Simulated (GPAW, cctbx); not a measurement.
## AgO: deformation density and structure factors from DFT

Question: by how much does bonding change the X-ray structure factors of AgO, how firmly does DFT give the change, and what does a routine refinement make of it?

The structure was built from the zinc-blende structure type, with a starting volume within about 10 % of a database entry's, and then relaxed; it need not be the stable form. All numbers below are calculated.

### 1. Find the equilibrium geometry

The density hangs on the geometry, so cell and atoms are relaxed first, with the symmetry held. The cutoff is set higher than for the density because stress converges slowly with plane waves.

Settings: GPAW 26.7.0, PBE, 900 eV, 5×5×5 k-points, Fermi–Dirac width 0.05 eV, BFGS to 0.03 eV/Å.

```text
cell
1.0
     0.000000000    2.412776484    2.412776484
     2.412776484    0.000000000    2.412776484
     2.412776484    2.412776484    0.000000000
Ag O
1 1
Direct
0.000000000 0.000000000 0.000000000
0.750000000 0.750000000 0.750000000
```

```console
$ OMP_NUM_THREADS=1 mpirun -n 4 gpaw python run.py > gpaw.log
```

```text
BFGS:    0       -7.467601        1.508016
BFGS:    1       -7.551538        1.095135
BFGS:    2       -7.656280        0.165111
BFGS:    3       -7.659134        0.022769
cell  3.5671 3.5671 3.5671  60.00 60.00 60.00
volume 32.096 A^3, largest force 0.000 eV/A, largest stress 0.23 GPa
```

The cell moved far, while the k-mesh and basis were chosen for the start, so the final shape may be somewhat biased.

After 3 steps the volume has changed by +14.3 % and the energy by -0.192 eV; the largest stress left is 0.23 GPa. It took 12 s on 4 cores of Arm Neoverse V1 (shared host), peak memory 0.68 GiB.

Relaxed structure: F-43m (no. 216), a = 5.0447 Å, b = 5.0447 Å, c = 5.0447 Å, α = 90.00°, β = 90.00°, γ = 90.00°.

| atom | mult. | x | y | z |
| --- | --- | --- | --- | --- |
| Ag1 | 4 | 0 | 0 | 0 |
| O1 | 4 | 1/4 | 3/4 | 3/4 |

### 2. Density and charge transfer

X-rays see the whole electron density, so the PAW density is rebuilt with its core regions. Subtracting spherical free atoms from the same code cancels the cores and leaves the deformation density Δρ, the part due to bonding.

Settings: PBE, 550 eV, 6×6×6 k-points, Fermi–Dirac width 0.05 eV; primitive cell of 2 atoms.

```console
$ OMP_NUM_THREADS=1 mpirun -n 4 gpaw python run.py > gpaw.log
```

```text
|iter:   1|       0s |   -9.437043 | -0.49 |       |
|iter:   2|       0s |   -8.654801 | -2.13 | -1.04 |
|iter:   3|       0s |   -7.466913 | -1.31 | -1.12 |
...
|iter:   7|       1s |   -7.434543c| -5.74 | -3.28 |
|iter:   8|       1s |   -7.434539c| -7.39 | -4.12c|
|iter:   9|       1s |   -7.434539c| -7.55c| -4.76c|
```

```text
grid (40, 40, 40)  electrons 55.000  moved by bonding 0.434 e
deformation density beyond 0.5 A of the nuclei: max 0.156, min -0.215 e/A^3
atom        x       y       z   Voronoi charge  moment
Ag1    0.0000  0.0000  0.0000      0.367       0.00
O 2    0.2500  0.2500  0.2500     -0.367       0.00
mean inner potential of superposed free atoms 15.848 V
total magnetic moment 0.000 muB
```

Deformation density in a plane through the shortest contact of the Ag atom at the origin, in 0.01 e/Å³ (clipped at ±99); x from -1.6 to 3.8 Å, y from 2.4 down to -2.4 Å:

```text
  7  12   .   .   8   4   0  -1  -1  -1  -1  -1  -1  -1  -1  -1
  9  14   .   .   7   4   0  -1  -1  -1  -1  -1  -1  -1  -1  -1
  6   9   9  13   9   4   0  -1  -1  -1  -1  -1  -1  -1  -1  -1
  1   5   8   9   5   0  -1  -1  -1   0   1   1   1   0  -1  -1
  0   0   0  -6 -10  -6  -4  -1   1   4   4   6   5   2   0  -1
 -1  -1  -5  -8   .   .  -3  -5   6  10   .   .   8   4   0  -1
 -1  -1  -6 -20   .   .  -7  -8   8  15   .   .   6   4   0  -1
 -1  -1  -5  -1   .   .  -8  -5   6  10   .   .  11   4   0  -1
 -1  -1  -2  -4  -5  -7  -5  -1   1   5   8  10   7   1  -1  -1
 -1  -1  -1  -2  -2  -1  -1  -1   0   1   1  -3  -9  -7  -4  -2
 -1  -1  -1  -1  -1  -1  -1  -1  -1  -1  -4  -8  -3   9  -1  -5
 -1  -1  -1  -1  -1  -1  -1  -1  -1  -1  -5 -16   .   .  -4  -9
 -1  -1  -1  -1  -1  -1  -1  -1  -1  -1  -4  -3   .   .  -7  -7
```

Atoms in or within 0.15 Å of the plane: Ag (2.9, -2.1), Ag (0.0, 0.0), O (2.2, 0.0), O (-0.7, 2.1) Å. Dots mark points within about 0.45 Å of a nucleus; large values next to them are atomic features.

O gains most (-0.37 e) and Ag loses most (+0.37 e), as electronegativity suggests. Such charges fall far short of formal ones, since overlapping free atoms already put density on their neighbours. Along the shortest contact from the Ag atom at the map's origin, Ag–O at 2.18 Å, Δρ is +0.01 e/Å³ at the midpoint and highest, +0.15, 1.59 Å from Ag (points within 0.5 Å of a nucleus left out): little sits at the middle, as in a polar contact, whose build-up shifts to the more electronegative atom. Point values carry grid noise of about 0.01 e/Å³. The run needed 9 iterations, 5.2 s.

### 3. Structure factors

The Fourier components of Δρ, added to those of the free atoms, give the static X-ray structure factors; the Mott–Bethe relation turns them into the Fourier components V of the potential that fast electrons feel.

```text
static structure factors of the conventional cell: F in electrons, V (Mott-Bethe) in volts
   h  k  l      d  |F| table  |F| free   |F| DFT   change   |V| free  |V| DFT  change %
   1  1  1  2.9126   161.318   161.037   160.730   -0.307     9.032    9.095      0.7
   0  2  0  2.5223   130.434   130.290   129.111   -1.179     5.840    6.108      4.6
   0  2  2  1.7836   151.343   151.097   151.268    0.171     7.826    7.806     -0.2
   1  3  1  1.5210   124.670   124.603   124.666    0.063     5.495    5.490     -0.1
   2  2  2  1.4563   106.676   106.650   106.807    0.157     3.737    3.725     -0.3
   0  4  0  1.2612   123.573   123.684   123.825    0.141     5.469    5.461     -0.1
   1  3  3  1.1573   106.387   106.533   106.703    0.169     4.049    4.042     -0.2
   0  4  2  1.1280    93.472    93.583    93.809    0.226     2.836    2.825     -0.4
   2  4  2  1.0297   108.114   108.358   108.380    0.022     4.227    4.226     -0.0
   3  3  3  0.9709    95.354    95.549    95.441   -0.108     3.219    3.223      0.1
   1  5  1  0.9709    95.354    95.549    95.713    0.164     3.219    3.214     -0.2
```

The largest X-ray change is -1.18 e on 020, 0.9 % of |F|. For electrons V goes as (Z − F)/g², so a change of F counts against Z − F, which is small at low angle and wherever the atoms' terms cancel: |V| of 020 moves by +4.6 % (5.84 to 6.11 V) against -0.9 % in |F|. The last three rows change by 0.16 e or less, against 1.18 e at the top: the effect is concentrated at low angle. The tabulated Hartree–Fock atoms differ from the free DFT atoms by up to 0.28 e, so the choice of reference atom matters too.

### 4. The functional ladder

The same geometry is run with other functionals, to see whether the bonding signal is larger than the spread between approximations. Free atoms are LDA for LDA and PBE otherwise, meta-GGAs and hybrids keep PBE cores; hybrids take a coarser mesh, so PBE is repeated on it.

```csv
run,ΔF 020 (e),ΔF 111 (e),ΔF 042 (e),q(O) (e),moved (e),time
PBE,-1.179,-0.307,+0.226,-0.367,0.434,5.2 s
LDA,-1.138,-0.373,+0.220,-0.357,0.409,4.6 s
revPBE,-1.174,-0.260,+0.229,-0.368,0.443,5.2 s
r2SCAN,-1.170,-0.251,+0.261,-0.385,0.466,7.8 s
HSE06 4×4×4,-1.122,-0.221,+0.265,-0.376,0.460,11 min
PBE 4×4×4,-1.173,-0.299,+0.226,-0.366,0.434,4.6 s
PBE 300 eV,-0.894,-0.368,+0.725,-0.334,0.587,4.1 s
PBE 750 eV,-1.185,-0.307,+0.211,-0.367,0.438,6.7 s
PBE 3×3×3,-1.171,-0.271,+0.226,-0.366,0.442,4.4 s
PBE width 1.2 (unsound),-1.350,-0.460,+0.222,-0.395,0.436,5.1 s
```

At the base's settings ΔF(020) spans -1.179 to -1.138 e, a spread of 3 % of the PBE value; over the three listed reflections the spread is at most 40 %, so the sign holds and the size hangs on the functional. Like for like on the coarse mesh, ΔF(020) goes from -1.173 e (PBE) to -1.122 e (HSE06), at 148 times the time; the mesh alone moves PBE by +0.006 e. The run marked unsound (smearing far too wide) misses ΔF(020) by 0.171 e. The hybrid runs use crystal symmetry and a single coarse mesh, with no separate check of either. Times are from shared hosts.

### 5. What a spherical-atom refinement makes of it

Routine crystallography fits spherical atoms. To see the bias, intensities are simulated from tabulated atoms plus the DFT change ΔF, so that bonding alone can misfit (1458 reflections of the full sphere, merged to the counts below, to 0.45 Å, 0.5 % proportional noise plus counting noise, assumed isotropic U as listed, Δρ smeared by the mean U) and refined with cctbx over different ranges.

```
                    range  data      R1  GooF  U Ag1 (true 0.005)  U O1 (true 0.0088)  largest shift (Å)  Δρ max, min (e/Å³)
                 all data   100  0.0016  1.13              0.0050              0.0088             0.0000         0.12, -0.09
 low resolution, d > 0.84    24  0.0018  1.60              0.0049              0.0091             0.0000         0.05, -0.09
     high order, d < 0.75    71  0.0016  0.89              0.0050              0.0087             0.0000         0.12, -0.06
occupancies free, d > 0.7    35  0.0018  1.37              0.0050              0.0099             0.0000         0.05, -0.06
```

With all data GooF is 1.13, diluted by the many high-angle data; the misfit shows at low resolution; the top residual peak, near noise level, lies 0.53 Å from Ag and 1.93 Å from O. No U is off by more than 3 s.u. at low resolution. Symmetry fixes every coordinate, so the shifts are zero by construction. With Ag1 held at 1 and the scale free, the other occupancies refine to O1 1.022(0.009), within three s.u. of full.

### 6. Answer

Bonding moves 0.43 e in the primitive cell of AgO and changes the structure factors of the conventional cell in the table above by at most 1.18 e (020, 0.9 %). The shortest bond, Ag–O, has Δρ = +0.01 e/Å³ at its midpoint, low for a shared bond; with the charge transfer this is a polar contact. At the base's settings ΔF(020) spans -1.179 to -1.138 e, a spread of 3 % of the PBE value; over the three listed reflections the spread is at most 40 %, so the sign holds and the size hangs on the functional. With all data GooF is 1.13, diluted by the many high-angle data. Limits: static density, frozen cores, no spin–orbit coupling.

[Outputs are excerpts: Python notices, other lines and further rows are left out; steps that failed or that the build refused (PBEsol, TPSS) are not shown.]

[Logs are printed without paths, hosts, clocks, repeated set-up lines and the standing remarks that a program may print on its own settings, such as how far it seeks lower states.]
